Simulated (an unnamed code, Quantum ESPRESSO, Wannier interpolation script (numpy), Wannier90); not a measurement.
# free-standing square Re monolayer, spacing 2.74 A in the unnamed code and in Quantum ESPRESSO with Wannier90, part 2 of 2

The same cell of free-standing square Re monolayer, spacing 2.74 A goes through two programs. Which numbers are robust?

unnamed code, and Quantum ESPRESSO with Wannier90; PBE, plane waves, spinors with spin–orbit coupling; Wannier interpolation.

So far, Hall conductivity along the spin axis (e²/h): step 4 (interpolation on dense meshes) -1.03.

### Step 7. Overlaps, projections and spin matrices

Level of this step: PBE plane-wave DFT on spinors with spin-orbit coupling, PseudoDojo norm-conserving fully relativistic potentials; Wannier functions (Quantum ESPRESSO).

Overlaps between neighbouring points give spreads and the position operator; the spin matrices serve the spin current.

The input, pw2wan.in:

```
&inputpp
  outdir = './tmp', prefix = 'w', seedname = 'w'
  write_mmn = .true., write_amn = .true., write_spn = .true., spn_formatted = .true.
/
```

Launch:

```sh
OMP_NUM_THREADS=1 mpirun -n 2 pw2wannier90.x -in pw2wan.in > pw2wannier90.out
```

Log:

```text
[excerpt: banner, timings and solver notes left out]
[banner, memory and clock lines left out]
     Reading nscf_save data
     ./tmp/w.save/
     IMPORTANT: XC functional enforced from input :
     Exchange-correlation= PBE
                           (   1   4   3   4   0   0   0)
     Any further DFT definition will be discarded
     Please, verify this is what you really want
     Reading collected, re-writing distributed wavefunctions
      Spin CASE ( non-collinear )
  Wannier mode is: standalone
  -----------------
  *** Reading nnkp
  -----------------
[...]
0.000000    0.000000    2.554745  1  1  1    1.000000
[... cut ...]
  *** Compute  A projections
  Number of local k points =       25
  AMN calculated
  ---------------
  *** Compute  M
  ---------------
  Number of local k points =       25
  MMN calculated
  ------------------
  *** Compute  Spin
  ------------------
  Number of local k points =       25
  SPIN calculated
  *** Orbital terms are not computed
  *** SHC terms are not computed
  ----------------
  *** Write bands
  ----------------
  *** Plot info is not printed
  *** Parity info is not printed
  ------------
  *** Stop pp
  ------------
     Internal routines:
     Internal routines:
```

### Step 8. Subspace and localisation

Wannier90 first disentangles the subspace, then fixes the gauge.

The input, w.win:

```
num_wann = 18
num_bands = 81
exclude_bands = 1-8
dis_win_max = 26.86
dis_froz_max = 1.91
dis_num_iter = 200
dis_conv_tol = 1e-7
dis_mix_ratio = 0.8
num_iter = 200
conv_tol = 1e-6
conv_window = 4
num_print_cycles = 50
guiding_centres = true
spinors = true
spn_formatted = true
write_u_matrices = true
begin projections
f=0.000000,0.000000,0.500000:s;p;d
end projections
begin unit_cell_cart
ang
 2.74000000 0.00000000 0.00000000
 0.00000000 2.74000000 0.00000000
 0.00000000 0.00000000 14.00000000
end unit_cell_cart
begin atoms_frac
Re 0.00000000 0.00000000 0.50000000
end atoms_frac
mp_grid = 5 5 1
begin kpoints
 0.0000000000 0.0000000000 0.0000000000
 0.0000000000 0.2000000000 0.0000000000
 0.0000000000 0.4000000000 0.0000000000
 ... (the rest of the uniform mesh)
end kpoints
```

Launch:

```sh
OMP_NUM_THREADS=1 mpirun -n 2 wannier90.x w > wannier90.out
```

Log:

```text
[excerpt: banners, tables of k-points and intermediate centres left out]
                                    SYSTEM
                                    ------
                              Lattice Vectors (Ang)
                    a_1     2.740000   0.000000   0.000000
                    a_2     0.000000   2.740000   0.000000
                    a_3     0.000000   0.000000  14.000000
                   Unit Cell Volume:     105.10640  (Ang^3)
                        Reciprocal-Space Vectors (Ang^-1)
                    b_1     2.293133   0.000000   0.000000
[...]
 All done: wannier90 exiting
```

Wannier90's subspace iteration was stopped at its cap, which is common practice; the check of the interpolation is the first test of the model.

Numbers from this step:

```yaml
gauge_invariant_spread: 19.80 Å²
diagonal_spread: 0.01136 Å²
off_diagonal_spread: 4.456 Å²
total_spread: 24.27 Å²
```

Interpolated by postw90 (geninterp) along a path through the zone, the model misses the run's bands near the Fermi energy by 26 meV r.m.s. (110 meV at most).

### Step 9. Berry-phase sums

The same sums are made on Wannier90's model.

A script takes Wannier90's subspace and gauge as they are, with no iterations of its own, and reads the exact spin matrices. Pairs of states closer than 0.02 eV are damped in the spin and orbital sums (the key broadening serves the optics alone). Meshes are rounded to multiples of the Wannier mesh, and the results are averaged over the point group, which imposes its zeros and equalities. The cell holds 14.0 Å along the normal, vacuum included. Logs give S/cm of that cell; tables and results give the sheet's conductance, and components with a current or field along the normal have no meaning. The axis is that of the majority spin, which the programs print as a positive magnetization.

The input, berry.in:

```
seed = w
model = wannier90
reduce_mesh = true
fermi_energy = -1.08847
temperature = 300
threads = 2
electrons = 7
moments = 0.000 0.000 0.638
meshes = 60 60 1  125 125 1  190 190 1
outer_window = -7.24 26.86
frozen_window = -7.24 1.91
broadening = 0.05
plane = -0.5 -0.5 -0.0  1 0 0  0 1 0
plane_points = 61
node_window = 0.2
node_mesh = 14
```

Launch:

```sh
python berry.py berry.in
```

Log:

```text
Wannier interpolation of Berry-phase quantities

 bands 81, functions 18, k-points 25 (5 5 1), neighbours 6
 states in the outer window: 65 to 80; frozen: 10 to 13
 subspace: Omega_I = 19.8008 A^2 [...]; least singular value of the projections 9.58e-02; [...]; share on the trial orbitals 0.9818
 total spread 24.2685 A^2
   n      centre (A)                     spread (A^2)
   1   -0.3572   -0.3666    7.5181     1.4336
   2    0.3757    0.3742    6.4889     1.3942
   3   -0.3571   -0.3661    6.4784     1.4344
   4    0.3750    0.3738    7.5164     1.3948
   5    0.4428   -0.2518    7.7117     1.5044
   6   -0.4556    0.2813    6.3222     1.4278
[...]
sums are averaged over 16 operations of the point group (8 with time reversal)
 Fermi level of the model for 7 electrons at 300 K: -1.0275 eV (+61 meV from the typed one)
 model ready after 1 s

 anomalous Hall conductivity at the Fermi level (S/cm)
   mesh            T = 0: yz          zx          xy    |  T: yz          zx          xy       seconds   points summed
   60   60    1          0.0         0.0      -313.2  |         0.0         0.0      -298.1       1.9      3600
  125  125    1          0.0         0.0      -317.6  |         0.0         0.0      -299.2       1.2      2275
  190  190    1          0.0         0.0      -310.9  |         0.0         0.0      -298.9       2.7      5250
 mesh 60 60 1: spin Hall z:xy x:yz y:zx     133.8       0.4      32.2; orbital    1267.6    -241.7     368.0; Nernst   0.000   0.000   1.249
 mesh 125 125 1: spin Hall z:xy x:yz y:zx     133.8       0.2      32.3; orbital    1271.6    -241.8     371.2; Nernst   0.000   0.000   1.253
 mesh 190 190 1: spin Hall z:xy x:yz y:zx     133.6       0.3      32.3; orbital    1271.3    -241.6     370.9; Nernst   0.000   0.000   1.246
 largest part removed by the averaging on the shifted mesh 60 60 1 (noise of model and mesh): ahc 0, shc 3, ohc 20

 at the Fermi level, T = 300 K: states below 7.000, density of states 1.563 /eV a cell
 anomalous Nernst conductivity yz zx xy (A/(m K)):     0.000     0.000     1.246
 plasma energies xx yy zz (eV):    4.270    4.270    0.000
 spin moment of the model (muB):    0.000    0.000    0.827
 orbital moment about the atoms (muB):   0.0000   0.0000  -0.0133
 spin Hall conductivity ((hbar/e) S/cm); rows current, columns field
   x         0.0        0.0        0.0
             0.0        0.0        0.3
             0.0      -32.3        0.0
   y         0.0        0.0       -0.3
             0.0        0.0        0.0
            32.3        0.0        0.0
   z         0.0      133.6        0.0
          -133.6        0.0        0.0
             0.0        0.0        0.0
 orbital (atom-centred) Hall conductivity ((hbar/e) S/cm); rows current, columns field
   x         0.0        0.0        0.0
             0.0        0.0     -241.6
             0.0     -370.9        0.0
   y         0.0        0.0      241.6
             0.0        0.0        0.0
           370.9        0.0        0.0
   z         0.0     1271.3        0.0
         -1271.3        0.0        0.0
             0.0        0.0        0.0
[...]
curvature map on 61 x 61 points: largest |Omega| x y z (A^2)        6.2        6.1      115.0

 touching points of neighbouring bands within 0.2 eV: 2 found (0 s; the search isn't exhaustive)
    k (fractional)              lower band  E-EF (eV)  Chern number
   0.3012   0.2959   0.0000        8       0.076 line or unresolved
  -0.2859  -0.3228   0.0000        8       0.089 line or unresolved

 done after 9 s
```

Wall time 9.6 s (2 threads); peak memory 0.13 GiB.

Counting electrons on the dense mesh moves the Fermi energy by +61 meV from the typed one; the mesh and smearing of the self-consistent run and the miss of the model all enter. All sums of the script use the moved value.

The model follows the run's bands within 1.5 eV of the Fermi energy to 26 meV r.m.s. and 110 meV at worst, inside the 50 and 400 meV that were set as limits.

On the meshes from coarse to fine the Hall conductance at 300 K reads -1.077, -1.081 and -1.080 e²/h. The last step changes it by under 1 %, so at the Fermi energy the sum has settled for this model.

On the meshes from coarse to fine the spin Hall component z:xy at 300 K reads 0.484, 0.484 and 0.483 (hbar/e) e²/h. The last step changes it by under 1 %, so at the Fermi energy the sum has settled for this model.

### Step 10. Side by side

Potentials: norm-conserving in the unnamed code, norm-conserving in Quantum ESPRESSO (the same PseudoDojo files). Cutoffs 780 and 829.9 eV, self-consistent meshes 8×8×1 and 8×8×1, smearing 0.05 and 0.136 eV.

```
                                              quantity  unnamed  Quantum ESPRESSO
                          Hall conductivity, xy (e²/h)   -1.033             -1.08
                        Nernst conductivity, xy (nA/K)     1.74             1.744
                spin Hall conductivity ((hbar/e) e²/h)    0.476             0.483
miss along the path near the Fermi energy, r.m.s. (eV)  0.02720            0.0263
```

The runs together. Table of anomalous Hall conductivity by shift of the Fermi energy, zero at the neutral filling:

| shift of the Fermi energy (eV) | unnamed code (e²/h) | Quantum ESPRESSO (e²/h) |
| --- | --- | --- |
| -1.50 | 1.26 | 1.21 |
| -1.40 | 1.56 | 1.58 |
| -1.30 | 0.967 | 0.946 |
| -1.20 | 0.376 | 0.308 |
| -1.10 | 0.299 | 0.317 |
| -1.00 | -0.106 | -0.107 |
| -0.90 | -0.223 | -0.232 |
| -0.80 | -0.402 | -0.4 |
| -0.65 | -1.55 | -1.52 |
| -0.55 | -1.36 | -1.31 |
| -0.45 | -0.349 | -0.351 |
| -0.35 | 0.093 | 0.078 |
| -0.25 | 0.315 | 0.259 |
| -0.15 | 0.049 | 0.028 |
| -0.05 | -0.665 | -0.704 |
| 0.00 | -1.03 | -1.08 |
| 0.05 | -1.28 | -1.33 |
| 0.15 | -1.42 | -1.43 |
| 0.25 | -1.21 | -1.21 |
| 0.35 | -1.20 | -1.22 |
| 0.45 | -1.51 | -1.56 |
| 0.55 | -1.18 | -1.19 |
| 0.65 | -1.27 | -1.15 |
| 0.80 | 0.102 | 0.012 |
| 0.90 | 0.67 | 0.654 |
| 1.00 | 0.438 | 0.476 |
| 1.10 | 0.402 | 0.393 |
| 1.20 | 0.625 | 0.521 |
| 1.30 | -0.074 | -0.078 |
| 1.40 | -0.624 | -0.61 |
| 1.50 | -0.887 | -0.837 |

### Step 11. Size in conductance quanta

The log gives -298.9 S/cm for a cell 14.00 Å high. A sheet's conductance is that value times the height: -298.9 S/cm × 14.00×10⁻⁸ cm = -4.184×10⁻⁵ S. One quantum is e²/h = 3.874×10⁻⁵ S, so the sheet carries -1.080 e²/h, whatever the vacuum.

### Step 12. Outcome

```
Hall conductivity, xy, unnamed           : -1.033 e²/h
Hall conductivity, xy, Quantum ESPRESSO  : -1.08 e²/h
spin Hall conductivity, unnamed          : 0.476 (hbar/e) e²/h
spin Hall conductivity, Quantum ESPRESSO : 0.483 (hbar/e) e²/h
```

What this shows: The Hall conductivities, -1.03 and -1.08, differ by 4.4 % of the larger. The spin Hall conductivities, 0.476 and 0.483, differ by 1.4 % of the larger. A shift of the Fermi energy by ±0.1 eV moves the largest component of the unnamed-code model between -1.40 and -0.255 e²/h, so doping, disorder or another functional can change it much. Leaving out the off-diagonal position elements (the tight-binding limit) moves the Hall vector by 0.52 %. Over the scan the two curves (xy) lie furthest apart at a shift of 0.65 eV (-1.27 against -1.15), which is 6.7 % of the larger curve's peak. Both models are summed by one script on like meshes, so this tests the states and the Wannier functions, not the sum. The spin operators differ too: projected for the unnamed code, exact for Quantum ESPRESSO. The self-consistent runs give net moments of 0.90 and 0.93 μB a cell. In the results only the spin Hall component with the spin along the moments is given; where spin–orbit splittings are small, it also hangs on the damping of close pairs (0.02 eV here). Only the intrinsic part is computed; wherever there are carriers, scattering adds side-jump and skew parts of either sign. The typed magnetic state was kept; it was not shown to be the lowest, and a real sample may order otherwise. The atoms were not relaxed.

[Logs and program files are shortened in this print: banners, set-up blocks, solver, clock and traceback lines can be left out without a mark of their own.]

[Logs are printed without paths, hosts, clocks, repeated set-up lines and the standing remarks that a program may print on its own settings, such as how far it seeks lower states.]

[Hosts, paths, dates, database ids (printed as entryN), source tags and the programs' standing remarks are cut or masked in the printed files.]

[Where a cell is said to come from a database of computed structures, the database is the Materials Project.]

[Lattice constants of own cells that a recipe calls measured were typed without a cited source.]

[This study's Quantum ESPRESSO runs used version 7.5.]
